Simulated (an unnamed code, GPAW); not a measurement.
**BN in line between two Au chains: transmission at several levels**

How well does BN in line between two Au chains conduct at low bias, and how far do basis and functional move the answer?

Program: GPAW 26.7.0 and the unnamed code. Level of theory: unnamed-code plane waves; Landauer transmission by layers, zero bias, in the first sound run; inputs show where later runs differ. Results are calculated unless marked as measured.

## (1) Starting point

The cell holds 12 atoms: 10 Au, 1 B and 1 N. Its edges and angles: a = 9.000 Å, b = 9.000 Å, c = 28.625 Å, α = 90.0°, β = 90.0°, γ = 90.0°. Regions: left lead, 5 atoms (5 Au); channel, 2 atoms (1 B and 1 N); right lead, 5 atoms (5 Au). Vacuum lies along a and b. The structure is stacked along c, and the current runs across the ab planes.

## (2) Plane waves, PBE

Plane waves give the reference curve, free of the bias of atom-centred orbitals.

File input.yaml:

```yaml
crystal:
  lattice:
    - [9.0, 0.0, 0.0]
    - [0.0, 9.0, 0.0]
    - [0.0, 0.0, 28.625]
  atoms:
    - { symbol: Au, position: [0.5, 0.5, 0.0454148472] }
    - { symbol: Au, position: [0.5, 0.5, 0.1362445415] }
    - { symbol: Au, position: [0.5, 0.5, 0.2270742358] }
    - { symbol: Au, position: [0.5, 0.5, 0.3179039301] }
    - { symbol: Au, position: [0.5, 0.5, 0.4087336245] }
    - { symbol: B, position: [0.5, 0.5, 0.479650655] }
    - { symbol: "N", position: [0.5, 0.5, 0.5243668122] }
    - { symbol: Au, position: [0.5, 0.5, 0.5912663755] }
    - { symbol: Au, position: [0.5, 0.5, 0.6820960699] }
    - { symbol: Au, position: [0.5, 0.5, 0.7729257642] }
    - { symbol: Au, position: [0.5, 0.5, 0.8637554585] }
    - { symbol: Au, position: [0.5, 0.5, 0.9545851528] }
kpoints:
  mp_grid: { grid: [1, 1, 3] }
hamiltonian:
  xc: pbe
scf:
  occupations: { method: fermi_dirac, width: 0.1 }
output:
  transmission:
    leads: [[0, 1]]
    e_range: [-2, 2]
    de: 0.05
    kmesh: [1, 1]
    reduced_basis: true
  write_potential: true
  write_density: true
  volumetric_format: npy
  elf: true
```

On the command line:

```console
dft run input.yaml --threads 2 --pin off --max-ram 4096MiB --backend cpu --events-out ev --progress --plain --runs-dir out
```

Numbers of over 12 decimals in the logs are rounded to 6 here.

The program printed:

```text
Engine: dft, aarch64-unknown-linux-gnu
Pseudopotentials: kind: paw
Pseudopotential: Au, paw, valence charge 19, recommended cutoff 420 eV (normal), Au.paw
Pseudopotential: B, paw, valence charge 3, recommended cutoff 420 eV (normal), B.paw
Pseudopotential: N, paw, valence charge 5, recommended cutoff 420 eV (normal), N.paw
Functional definition: PBE
  parameter kappa = 0.804
  parameter beta = 0.066725
  exchange = pbe_x(kappa = kappa, mu = beta*pi^2/3)
  correlation = pbe_c(beta = beta)
Crystal: 12 atoms, lattice volume = 2318.625 Å³
Basis set: ecut = 420 eV, 45339 PW (Γ)
Bands: 119, of which v1, the nominal top of the filled ones, is band 99 counted from 1 (98 counted from 0)
Symmetry: 8 space group operations
Space group: P4mm (ITA 99), of the structure as read, at distance tolerance 1.3e-4 Å
k-points: 2 of 3 (time reversal used)
Non-local potential: Au, projectors of the file, l = 0: 3, l = 1: 2, l = 2: 2, l = 3: 1
Non-local potential: B, projectors of the file, l = 0: 2, l = 1: 2, l = 2: 1
Non-local potential: N, projectors of the file, l = 0: 2, l = 1: 2, l = 2: 1
PAW form: soft (Blöchl's): semilocal exchange-correlation on the pseudo side does not see the compensation charge
PAW one-centre angular grid: Au, 590 points (default); XC on 64 Gauss nodes
PAW one-centre angular grid: B, 110 points (default); XC on 64 Gauss nodes
PAW one-centre angular grid: N, 110 points (default); XC on 64 Gauss nodes
Initial density: superposition of atomic densities (neutral atoms: chi_scale 0, normalization atom), corrected by the library's trained network
Initial wavefunctions: pseudopotential atomic-orbital guess
Functional: x = pbe(κ = 0.804, μ = 0.219515), c = pbe(β = 0.066725)
SCF iter   1: F=—  HF=-132017.101368 eV  |F-HF|=—  |Δ(HF+E_count)|=         —  Δρ=3.51e-3  dr2=1.46e0  ethr=1.77e-3  ⟨swp⟩=8.5  Hψ=1031  notcnv=0  defer=8
preconditioner: auto → LDOS  [insulator: Δε(μ)=0.436 eV  Ē_g=6.529 eV  σ=0.100 eV  W_gap=0.52  n_scr=244 (ndim 8)  ℏωp=8.4 eV  f_vac=0.790  D(μ)=15.25/eV (n_scr^D=56)  ε∞_Penn≈2.6  β→1.0]
SCF iter   2: F=—  HF=-132017.015100 eV  |F-HF|=—  |Δ(HF+E_count)|=   8.63e-2  Δρ=2.80e-3  dr2=3.02e-1  ethr=7.36e-4  ⟨swp⟩=2.5  Hψ=420  notcnv=0  defer=16
SCF iter   3: F=—  HF=-132016.998610 eV  |F-HF|=—  |Δ(HF+E_count)|=   1.65e-2  Δρ=1.63e-3  dr2=1.93e-1  ethr=1.52e-4  ⟨swp⟩=2.0  Hψ=422  notcnv=0  defer=16
SCF iter   4: F=—  HF=-132016.974534 eV  |F-HF|=—  |Δ(HF+E_count)|=   2.41e-2  Δρ=7.95e-4  dr2=4.18e-2  ethr=9.73e-5  ⟨swp⟩=2.5  Hψ=319  notcnv=0  defer=16
SCF iter   5: F=—  HF=-132016.971944 eV  |F-HF|=—  |Δ(HF+E_count)|=   2.59e-3  Δρ=4.54e-4  dr2=1.22e-2  ethr=2.11e-5  ⟨swp⟩=2.0  Hψ=274  notcnv=0  defer=16
SCF iter   6: F=—  HF=-132016.971507 eV  |F-HF|=—  |Δ(HF+E_count)|=   4.37e-4  Δρ=2.51e-4  dr2=3.47e-3  ethr=6.18e-6  ⟨swp⟩=2.0  Hψ=252  notcnv=0  defer=16
SCF iter   7: F=—  HF=-132016.971362 eV  |F-HF|=—  |Δ(HF+E_count)|=   1.45e-4  Δρ=1.52e-4  dr2=1.31e-3  ethr=1.75e-6  ⟨swp⟩=2.0  Hψ=339  notcnv=0  defer=16
SCF iter   8: F=—  HF=-132016.971443 eV  |F-HF|=—  |Δ(HF+E_count)|=   8.11e-5  Δρ=1.05e-4  dr2=6.37e-4  ethr=6.64e-7  ⟨swp⟩=1.5  Hψ=223  notcnv=0  defer=16
SCF iter   9: F=—  HF=-132016.971345 eV  |F-HF|=—  |Δ(HF+E_count)|=   9.79e-5  Δρ=6.10e-5  dr2=1.66e-4  ethr=3.22e-7  ⟨swp⟩=2.0  Hψ=339  notcnv=0  defer=16
SCF iter  10: F=—  HF=-132016.971390 eV  |F-HF|=—  |Δ(HF+E_count)|=   4.46e-5  Δρ=3.70e-5  dr2=6.69e-5  ethr=8.37e-8  ⟨swp⟩=2.0  Hψ=283  notcnv=0  defer=16
SCF iter  11: F=—  HF=-132016.972292 eV  |F-HF|=—  |Δ(HF+E_count)|=   9.02e-4  Δρ=2.08e-5  dr2=1.87e-5  ethr=3.38e-8  ⟨swp⟩=2.5  Hψ=361  notcnv=0  defer=16
SCF iter  12: F=—  HF=-132016.972295 eV  |F-HF|=—  |Δ(HF+E_count)|=   3.24e-6  Δρ=1.03e-5  dr2=4.68e-6  ethr=9.45e-9  ⟨swp⟩=2.0  Hψ=340  notcnv=0  defer=16
SCF iter  13: F=—  HF=-132016.972299 eV  |F-HF|=—  |Δ(HF+E_count)|=   4.28e-6  Δρ=6.46e-6  dr2=1.74e-6  ethr=2.36e-9  ⟨swp⟩=2.0  Hψ=337  notcnv=0  defer=16
SCF iter  14: F=—  HF=-132016.972302 eV  |F-HF|=—  |Δ(HF+E_count)|=   3.35e-6  Δρ=2.70e-6  dr2=3.23e-7  ethr=8.79e-10  ⟨swp⟩=2.0  Hψ=342  notcnv=0  defer=16
SCF iter  15: F=-132016.972303 eV  HF=-132016.972303 eV  |F-HF|=4.07e-8  |Δ(HF+E_count)|=   5.45e-8  Δρ=1.30e-6  dr2=7.51e-8  ethr=5.05e-11  ⟨swp⟩=16.0  Hψ=924  notcnv=0
SCF 1 converged in 15 iterations: F = -132016.972303 eV  dr2 = 7.51e-8
  greatest PAW one-centre occupation: 1.000 electrons in one spin orbital (limit 2), on the Au atom at site 7 (counted from 0), in its partial waves of l = 0
transmission: 37 of 222 steps passed
transmission: 74 of 222 steps passed
[...]
transmission: 222 of 222 steps passed
WARN: The output density's exchange-correlation potential varies sharply where the density is thin. Do not read a vacuum level from v_tot or v_xc, or from such a field of the output density. On a cell that repeats whose density bears no net charge and no dipole along the vacuum's axis use v_es (v_loc + v_h of the components); under efield.dipole_correction with no amplitude use v_es + v_field, which holds any externa [...]
SCF converged after 15 iterations
Free energy (F): -132016.972303 eV
Harris-Foulkes:  -132016.972303 eV  (|F-HF|=4.07e-8)
Internal energy: -132016.448639 eV  (E = F + TS)
E sigma→0 (E₀):  -132016.710471 eV
Entropy (-TS):   -0.523663 eV (-43.639 meV/atom)
Fermi energy:    -4.481932 eV
--- Per-component energies (eV) ---
  E_band       = -6449.830685
  E_kinetic    = 6226.247988
  E_local      = -65075.279031  (includes V_loc(G=0)·N_el)
  E_nonlocal   = 807.169696
  E_hartree    = 29041.362595
  E_xc         = -2348.768656
  E_vxc        = -2831.615388  (∫ρ·V_xc dr)
  E_paw        = -97283.310687  (= ΣΔE_a)
  E_vpaw       = -3659.094511  (= ΣTr[D̂ρ^β])
  E_aug_tail   = 0.014405  (compensation charges beyond the density's cutoff)
  E_ewald      = -3383.884951
  E_smearing   = -0.523663  (= −TS)
  E_closure    = -0.000000  (closes the sum)
  Σ components = -132016.972303   (vs F -132016.972303, Δ=0.00e0)
--- Band table (eV) ---
  k-point 0: bands = [... 95 lower, -4.7112, -4.7112, -4.6001, -4.6001, -4.5262, -4.1253, -2.9731, -1.9166, ... 16 higher]
  k-point 1: bands = [... 95 lower, -4.7853, -4.7805, -4.6222, -4.5676, -4.5676, -4.0073, -3.1073, -1.7792, ... 16 higher]
--- Transmission ---
  basis      : 717 plane waves across, 37 finite elements along
  points     : 1, standing for a mesh of 1 x 1
  energies   : 81 from -2.000000 to 2.000000 eV about the Fermi level, 0.050000 eV apart; the leads are filled to 0.000000 eV, and channels, transmission and decay are at 0.000000 eV
  crystal 0  : Au1, at the sites [0, 1], period 2.6000 Å, over 26.00 Å; its Hamiltonian steps by up to 39.0 meV: too much for a lead, lay more layers or, if its atoms are ordered, name the step of that order
    offset         : up to 0.0000 Å between an atom of the period and one for which it stands
    channels       : 1.000000e0 a spin
    conductance    : none, the energies end too early or step too widely for 300 K: set another output.transmission.e_range or a lower de, or, where they end at an eighth of basis.ecutwfc, a higher one
  junction   : crystal 0 to crystal 0, 0.70 to 26.72 Å
    transmission   : 2.157377e-1 a spin
    error estimate : 8.011933e-6 a spin from the reduction of the transverse basis, at the most 4.688536e-4 at -1.100000 eV
    conductance    : none, the energies end too early or step too widely for 300 K: set another output.transmission.e_range or a lower de, or, where they end at an eighth of basis.ecutwfc, a higher one
```

Elapsed: 3.3 min, on 2 threads of Arm Neoverse V1, shared host; peak memory 2.6 GiB; 4.9 min of CPU time.

In the SCF lines HF is the Harris–Foulkes energy and dr2 the Hartree energy of the density residual, in eV; the loop may stop once dr2 is under the threshold and the program's other checks hold. Hψ counts applications of the Hamiltonian.

This step gave:

```yaml
free_energy: -132016.9723 eV
smearing_term_ts: 0.5237 eV
symmetry_operations: 8
lead_level: 0 eV from the Fermi level
transmission_at_the_fermi_level_one_spin: 0.2157
open_channels_of_the_lead_at_the_fermi_level_one_spin: 1
step_of_the_potential_along_the_lead: 39 meV
offset_of_the_lead: 0 Å
```

One spin. The transmission, zone mean by energy, zero at the Fermi level:

```csv
energy (eV),"transmission, zone mean"
-2.000,0.523
-1.800,0.529
-1.600,0.649
-1.400,0.834
-1.200,1.01
-1.150,1.15
-1.050,1.15
-1.000,1.09
-0.800,0.873
-0.600,0.755
-0.400,0.923
-0.250,1.07
-0.200,1.05
0.000,0.216
0.200,0.143
0.400,0.104
0.600,0.0843
0.800,0.0729
1.000,0.0660
1.200,0.0616
1.400,0.0587
1.600,0.0565
1.800,0.0549
2.000,0.0534
```

One spin. Open channels, zone mean against energy, zero at the Fermi level:

| energy (eV) | open channels, zone mean |
| --- | --- |
| -2.00 | 3 |
| -1.85 | 3 |
| -1.70 | 3 |
| -1.60 | 3 |
| -1.45 | 5 |
| -1.30 | 5 |
| -1.15 | 5 |
| -1.05 | 6 |
| -0.90 | 4 |
| -0.75 | 4 |
| -0.60 | 4 |
| -0.50 | 4 |
| -0.35 | 4 |
| -0.20 | 3 |
| -0.05 | 1 |
| 0.00 | 1 |
| 0.05 | 1 |
| 0.20 | 1 |
| 0.35 | 1 |
| 0.50 | 1 |
| 0.60 | 1 |
| 0.75 | 1 |
| 0.90 | 1 |
| 1.05 | 1 |
| 1.15 | 1 |
| 1.30 | 1 |
| 1.45 | 1 |
| 1.60 | 1 |
| 1.70 | 1 |
| 1.85 | 1 |
| 2.00 | 1 |

Crystal 0, spin -, k parallel (0, 0); distinct values, listed up to 1.5 1/Å. The Im kz of the slowest decaying states by energy, zero at the Fermi level:

| energy (eV) | decay 1 (Å⁻¹) | decay 2 (Å⁻¹) | decay 3 (Å⁻¹) | decay 4 (Å⁻¹) |
| --- | --- | --- | --- | --- |
| -2.000 | 0.629 | 0.712 | 0.713 | 1.45 |
| -1.800 | 0.559 | 0.586 | 0.587 | 1.44 |
| -1.600 | 0.396 | 0.396 | 0.477 | 1.42 |
| -1.400 | 0.374 | 1.40 | 1.40 | - |
| -1.200 | 0.223 | 1.38 | 1.39 | 1.49 |
| -1.000 | 1.37 | 1.37 | 1.47 | - |
| -0.800 | 0.341 | 1.35 | 1.35 | 1.45 |
| -0.600 | 0.527 | 0.527 | 1.33 | 1.33 |
| -0.400 | 0.641 | 0.641 | 1.31 | 1.31 |
| -0.200 | 0.0941 | 0.724 | 0.724 | 1.28 |
| 0.000 | 0.121 | 0.248 | 0.789 | 1.26 |
| 0.200 | 0.196 | 0.338 | 0.842 | 0.842 |
| 0.400 | 0.244 | 0.406 | 0.887 | 0.887 |
| 0.600 | 0.279 | 0.462 | 0.925 | 0.925 |
| 0.800 | 0.306 | 0.509 | 0.958 | 0.958 |
| 1.000 | 0.327 | 0.548 | 0.987 | 0.987 |
| 1.200 | 0.343 | 0.582 | 1.01 | 1.01 |
| 1.400 | 0.355 | 0.612 | 1.04 | 1.04 |
| 1.600 | 0.364 | 0.639 | 1.06 | 1.06 |
| 1.800 | 0.369 | 0.662 | 1.05 | 1.08 |
| 2.000 | 0.371 | 0.683 | 1.03 | 1.07 |

Crystal 0, spin -, k parallel (0, 0). The Re kz of states that move upwards by energy, zero at the Fermi level:

| energy (eV) | channel 1 (Å⁻¹) | channel 2 (Å⁻¹) | channel 3 (Å⁻¹) | channel 4 (Å⁻¹) | channel 5 (Å⁻¹) | channel 6 (Å⁻¹) |
| --- | --- | --- | --- | --- | --- | --- |
| -2.00 | -0.696 | -0.696 | 0.641 | - | - | - |
| -1.85 | -0.647 | -0.647 | 0.662 | - | - | - |
| -1.70 | -0.601 | -0.601 | 0.684 | - | - | - |
| -1.50 | -0.541 | -0.541 | 0.714 | - | - | - |
| -1.35 | -0.498 | -0.498 | 0.362 | 0.363 | 0.738 | - |
| -1.20 | -0.456 | -0.456 | 0.597 | 0.597 | 0.764 | - |
| -1.05 | -0.413 | -0.413 | 0.136 | 0.793 | 0.821 | 0.821 |
| -0.90 | -0.370 | -0.370 | 0.295 | 0.826 | - | - |
| -0.70 | -0.310 | -0.310 | 0.421 | 0.880 | - | - |
| -0.55 | -0.261 | -0.261 | 0.493 | 0.933 | - | - |
| -0.40 | -0.207 | -0.207 | 0.552 | 1.01 | - | - |
| -0.25 | -0.141 | -0.141 | 0.602 | 1.15 | - | - |
| -0.10 | 0.644 | - | - | - | - | - |
| 0.00 | 0.668 | - | - | - | - | - |
| 0.10 | 0.690 | - | - | - | - | - |
| 0.25 | 0.719 | - | - | - | - | - |
| 0.40 | 0.744 | - | - | - | - | - |
| 0.55 | 0.767 | - | - | - | - | - |
| 0.70 | 0.788 | - | - | - | - | - |
| 0.90 | 0.814 | - | - | - | - | - |
| 1.05 | 0.831 | - | - | - | - | - |
| 1.20 | 0.848 | - | - | - | - | - |
| 1.35 | 0.864 | - | - | - | - | - |
| 1.50 | 0.880 | - | - | - | - | - |
| 1.70 | 0.900 | - | - | - | - | - |
| 1.85 | 0.915 | - | - | - | - | - |
| 2.00 | 0.929 | - | - | - | - | - |

The electrostatic potential energy of an electron (with the applied field's), less the Fermi level, planar mean oscillates, so the rows of the table below give means over windows of 2.53 Å about each position, cut where the curve ends. Its maxima inside the range that stand out by 2 % of the span (Å: eV): 2.5: 6.09, 5.2: 6.10, 7.8: 6.09, 10.4: 6.07, 12.8: 6.18, 14.5: 6.16, 15.7: 6.31, 18.2: 6.16, 20.9: 6.08, 23.4: 6.11, 26.1: 6.09. Its minima: 1.3: 4.47, 3.9: 4.50, 6.6: 4.45, 9.1: 4.47, 11.6: 4.57, 13.7: 5.39, 15.1: 5.68, 17.0: 4.60, 19.5: 4.54, 22.1: 4.44, 24.7: 4.49, 27.3: 4.48.

Table of electrostatic potential energy of an electron (with the applied field's), less the Fermi level, planar mean by z; means over each step:

```
z (Å)  electrostatic potential energy of an electron (with the applied field's), less the Fermi level, planar mean (eV)
 1.26                                                                                                              5.27
 3.79                                                                                                              5.30
 6.33                                                                                                              5.26
 8.86                                                                                                              5.28
11.39                                                                                                              5.34
13.92                                                                                                              5.84
16.45                                                                                                              5.42
18.98                                                                                                              5.36
21.51                                                                                                              5.28
24.04                                                                                                              5.31
26.57                                                                                                              5.31
```

The valence density, planar mean oscillates, so the rows of the table below give means over windows of 2.53 Å about each position, cut where the curve ends. Its maxima inside the range that stand out by 2 % of the span (Å: e/Å³): 1.3: 0.211, 3.9: 0.212, 6.6: 0.209, 9.1: 0.212, 11.6: 0.209, 14.9: 0.0603, 17.0: 0.209, 19.5: 0.212, 22.1: 0.209, 24.7: 0.212, 27.3: 0.211. Its minima: 2.5: 0.0153, 5.2: 0.0152, 7.8: 0.0152, 10.4: 0.0144, 13.7: 0.0190, 15.8: 0.0244, 18.2: 0.0153, 20.9: 0.0149, 23.4: 0.0154, 26.1: 0.0152.

Valence density, planar mean against z; means over each step:

| z (Å) | valence density, planar mean (e/Å³) |
| --- | --- |
| 1.26 | 0.0922 |
| 3.79 | 0.0924 |
| 6.33 | 0.0921 |
| 8.86 | 0.0923 |
| 11.39 | 0.0922 |
| 13.92 | 0.0331 |
| 16.45 | 0.0963 |
| 18.98 | 0.0915 |
| 21.51 | 0.0907 |
| 24.04 | 0.0907 |
| 26.57 | 0.0900 |

Electrostatic potential energy in the ca plane at fractional y = 0.500, with atoms of Au and B and N within 0.2 Å of it. With pseudopotentials it is smooth inside the atoms' cores, unlike the true potential.

Ten even steps from '0' (-52 eV) to '9' (2 eV), each cell a mean:
```
99999999999999999999999999999999999999999999
99999999999999999999999999999999999999999999
99999999999999999999999999999999999999999999
99999999999999999999999999999999999999999999
99999999999999999999999999999999999999999999
99999999999999999999999999999999999999999999
99999999999999999999999999999999999999999999
99999999999999999999999999999999999999999999
88999998899999889999999999998889999988999998
45789864478986446898789889975457998645789864
00378610027862002675236325740004885100378620
00168400016850000561002002620002773000168400
00278500016851000573014103730002784000278500
12588742258874224787568668862126887312588741
77899987789998778999999999987778999877899987
99999999999999999999999999999999999999999999
99999999999999999999999999999999999999999999
99999999999999999999999999999999999999999999
99999999999999999999999999999999999999999999
99999999999999999999999999999999999999999999
99999999999999999999999999999999999999999999
99999999999999999999999999999999999999999999
99999999999999999999999999999999999999999999
99999999999999999999999999999999999999999999
```
Columns run along c (16.0 Å, from fractional 0.22 to 0.78 of the cell; values clipped at the 3rd and 97th percentile), rows up along a (9.0 Å). Atoms in or near the plane, at fractional coordinates: Au at (0.23, 0.50), Au at (0.32, 0.50), Au at (0.41, 0.50), B at (0.48, 0.50), N at (0.52, 0.50), Au at (0.59, 0.50), Au at (0.68, 0.50), Au at (0.77, 0.50).

Valence density in the ca plane at fractional y = 0.500, with atoms of Au and B and N within 0.2 Å of it. It is the smooth field of the valence electrons, not physical close to the nuclei.

Ten steps, logarithmic in the rise over the least value, from '0' (0 e/Å³) to '9' (13 e/Å³), each cell a mean:
```
00000000000000000000000000000000000000000000
00000000000000000000000000000000000000000000
00000000000000000000000000000000000000000000
00000000000000000000000000000000000000000000
00000000000000000000000000000000000000000000
00000000000000000000000000000000000000000000
00000000000000000000000000000000000000000000
00000000000000000000000000000000000000000000
11112221111222111122211111111111222211112221
32235653223565321346542222233322456421245642
53358885335788632478864333456544788742468874
63369997436899743689974433567655899853489985
63368986336899743589974433566654799743479985
42246764224677522367753233344433577632357763
21123432112343211234322111122211344311123432
10011111001111100011110000000000111100011110
00000000000000000000000000000000000000000000
00000000000000000000000000000000000000000000
00000000000000000000000000000000000000000000
00000000000000000000000000000000000000000000
00000000000000000000000000000000000000000000
00000000000000000000000000000000000000000000
00000000000000000000000000000000000000000000
00000000000000000000000000000000000000000000
```
Columns run along c (16.0 Å, from fractional 0.16 to 0.72 of the cell), rows up along a (9.0 Å). Atoms in or near the plane, at fractional coordinates: Au at (0.23, 0.50), Au at (0.32, 0.50), Au at (0.41, 0.50), B at (0.48, 0.50), N at (0.52, 0.50), Au at (0.59, 0.50), Au at (0.68, 0.50).

ELF in the ca plane at fractional y = 0.500, with atoms of Au and B and N within 0.2 Å of it. It is the smooth field of the valence electrons, not physical close to the nuclei.

Values, 13 rows by 16 columns, each cell a mean:
```
0.00 0.00 0.00 0.00 0.00 0.00 0.00 0.00 0.00 0.00 0.00 0.00 0.00 0.00 0.00 0.00
0.01 0.00 0.01 0.00 0.00 0.01 0.00 0.00 0.00 0.00 0.01 0.00 0.00 0.01 0.00 0.00
0.03 0.02 0.05 0.03 0.02 0.05 0.03 0.01 0.01 0.01 0.05 0.02 0.03 0.06 0.02 0.03
0.14 0.08 0.16 0.11 0.07 0.19 0.13 0.09 0.09 0.05 0.17 0.10 0.10 0.18 0.08 0.12
0.30 0.18 0.30 0.25 0.18 0.35 0.34 0.39 0.45 0.23 0.33 0.23 0.23 0.33 0.18 0.27
0.51 0.25 0.49 0.42 0.28 0.53 0.51 0.50 0.76 0.51 0.51 0.34 0.36 0.53 0.26 0.46
0.63 0.28 0.60 0.49 0.32 0.66 0.56 0.32 0.58 0.55 0.63 0.40 0.42 0.65 0.28 0.57
0.45 0.24 0.43 0.37 0.25 0.47 0.47 0.54 0.74 0.44 0.45 0.31 0.32 0.46 0.24 0.40
0.25 0.15 0.26 0.21 0.15 0.30 0.27 0.28 0.32 0.16 0.29 0.19 0.19 0.29 0.15 0.22
0.10 0.05 0.12 0.08 0.05 0.14 0.09 0.05 0.05 0.04 0.12 0.07 0.07 0.14 0.06 0.08
0.02 0.01 0.03 0.02 0.01 0.03 0.02 0.01 0.00 0.01 0.03 0.01 0.02 0.04 0.01 0.02
0.00 0.00 0.00 0.00 0.00 0.00 0.00 0.00 0.00 0.00 0.00 0.00 0.00 0.01 0.00 0.00
0.00 0.00 0.00 0.00 0.00 0.00 0.00 0.00 0.00 0.00 0.00 0.00 0.00 0.00 0.00 0.00
```
Columns run along c (16.0 Å, from fractional 0.22 to 0.78 of the cell), rows up along a (9.0 Å). Atoms in or near the plane, at fractional coordinates: Au at (0.23, 0.50), Au at (0.32, 0.50), Au at (0.41, 0.50), B at (0.48, 0.50), N at (0.52, 0.50), Au at (0.59, 0.50), Au at (0.68, 0.50), Au at (0.77, 0.50).

T at the Fermi level is 0.216; the potential still steps by 39 meV from one lead period to the next, more than the program accepts for a lead, so the cell is too short for a firm reference, and the program's own error estimates apply.

(Continued in part 2 of 3.)

[Logs are printed without paths, hosts, clocks, repeated set-up lines and the standing remarks that a program may print on its own settings, such as how far it seeks lower states.]

[Hosts, paths, dates, database ids (printed as entryN), source tags and the programs' standing remarks are cut or masked in the printed files.]
